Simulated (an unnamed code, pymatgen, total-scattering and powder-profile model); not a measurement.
# Nanoparticles of CrCoO2: total scattering

Space group R-3m (no. 166), a = 2.8913 Å, c = 17.1507 Å.

```csv
site,atom,x,y,z
3a,Co,0,0,0
3b,Cr,2/3,1/3,5/6
6c,O,0,0,0.8932
```

A made-up structure: cell and coordinates come from a PBEsol relaxation of a made-up starting structure.

The strongest bulk X-ray lines for comparison, Q = 2π/d in Å⁻¹: 2.198 (006), 2.536 (101), 2.614 (012), 2.906 (104), 3.858 (018), 4.346 (110), 4.440 (1 0 10), 4.870 (116), 5.072 (202), 5.812 (208), 6.182 (1 1 12), 6.214 (0 2 10), 6.679 (122), 7.257 (128).

Particles are cut from the crystal about its first atom and not relaxed, so they need not be stoichiometric, and a nominal size takes in whole layers of atoms alone. The x-ray intensity is calculated by the Debye equation, I(Q) = Σ fi fj sin(Qr)/(Qr), with B = 0.51 Å², in vacuum. Maxima above Q = 0.8 Å⁻¹ and a tenth of the highest that stand out by 2 % of it or more (shoulders and weak bumps aren't listed), 20 at most, are given as Q in Å⁻¹ (height with the highest as 100, FWHM above the lower neighbouring dip in Å⁻¹, a dash where overlap or the end of the range hides it). Those well below the first Bragg line are fringes of the particle's shape; in small particles that line itself broadens and may shift down.

A sphere (diameter 12 Å), Co25Cr24O50, 99 atoms:

0.92 (60, 0.26), 2.61 (100, 0.68), 4.37 (49, 1.12).

A sphere (diameter 24 Å), Co169Cr170O356, 695 atoms:

1.04 (16, 0.15), 2.19 (38, -), 2.60 (100, 0.34), 3.85 (37, 0.29), 4.38 (51, 0.27), 4.92 (23, -), 5.77 (13, -).

A cube (edge 12 Å), Co67Cr44O90, 201 atoms:

1.17 (17, 0.20), 1.60 (14, 0.21), 2.62 (100, 0.62), 3.83 (36, -), 4.38 (50, 0.33), 4.95 (29, -).

Another particle, a sphere, gives: 1.26 (52, -), 2.54 (100, 0.99), 4.23 (57, 1.17).

Q (Å⁻¹), I per atom and a bar:
```
     0.50       3360 ##############################
     0.61       1794 ################
     0.72        776 #######
     0.83        257 ##
     0.94         85 
     1.07         93 
     1.18        132 #
     1.29        139 #
     1.40        112 #
     1.51         73 
     1.62         48 
     1.73         48 
     1.84         75 
     1.95        118 #
     2.06        165 #
     2.19        214 ##
     2.30        244 ##
     2.41        263 ##
     2.52        271 ##
     2.63        267 ##
     2.74        251 ##
     2.85        223 ##
     2.96        185 #
     3.08        145 #
     3.19        110 #
     3.31         84 
     3.42         78 
     3.54         86 
     3.65        101 
     3.76        119 #
     3.87        134 #
     3.98        145 #
     4.09        151 #
     4.20        154 #
     4.31        153 #
     4.44        148 #
     4.55        139 #
     4.66        127 #
     4.77        115 #
     4.88        102 
     4.99         91 
     5.10         81 
     5.21         73 
     5.32         66 
     5.43         60 
     5.56         57 
     5.67         58 
     5.78         60 
     5.89         63 
     6.00         66
```

**Question.** How large is it?

Scherrer's relation in Q reads D ≈ 2π × 0.9/ΔQ. The narrowest strong maximum with a readable width, at 2.54 Å⁻¹ with ΔQ = 0.99 Å⁻¹, gives 6 Å. That is rough: merged lines widen a maximum, a width read above overlapping tails runs narrow, and for a sphere the mean column length is 3/4 of the diameter; in other shapes each line measures the size along its own normal. The particle was a sphere (diameter 10 Å), Co7Cr12O20, 39 atoms.

Small-angle scattering of one of these particles (intensity per atom):

```csv
Q (Å⁻¹),I
0.020,2.74e+04
0.024,2.74e+04
0.029,2.73e+04
0.036,2.73e+04
0.043,2.71e+04
0.053,2.69e+04
0.064,2.67e+04
0.078,2.62e+04
0.094,2.57e+04
0.115,2.48e+04
0.139,2.36e+04
0.169,2.19e+04
0.205,1.96e+04
0.249,1.66e+04
0.303,1.29e+04
0.367,8.66e+03
0.446,4.58e+03
0.542,1.5e+03
0.658,119
0.798,98.4
0.969,199
1.177,25.6
1.429,63.6
```

Q: What do the Guinier range and the first minimum give?

ln I against Q² below Q Rg ≈ 1.1 gives Rg = 4.9 Å (from the coordinates, 4.8 Å). A uniform sphere has Rg = √(3/5) R, so R ≈ 6.3 Å, and its first minimum at QR = 4.49; the minimum of the full curve, at 0.722 Å⁻¹, gives R ≈ 6.2 Å. It is the sphere (diameter 12 Å).

Wall times in the study that this comes from, which may hold more runs than are used here (CrCoO2), all on 4 threads of Intel Xeon Platinum 8488C (Sapphire Rapids), shared host:

| program | run | level | atoms | k-mesh | cutoff | wall time |
| --- | --- | --- | --- | --- | --- | --- |
| pymatgen | X-ray powder pattern | – | – | – | – | 1.2 s |
| unnamed code | cell relaxation | PBEsol, spin-polarised | 4 | 11×11×11 | 420 eV | 51 s |

[Logs are printed without paths, hosts, clocks, repeated set-up lines and the standing remarks that a program may print on its own settings, such as how far it seeks lower states.]

[A formula made up here can match a known compound.]
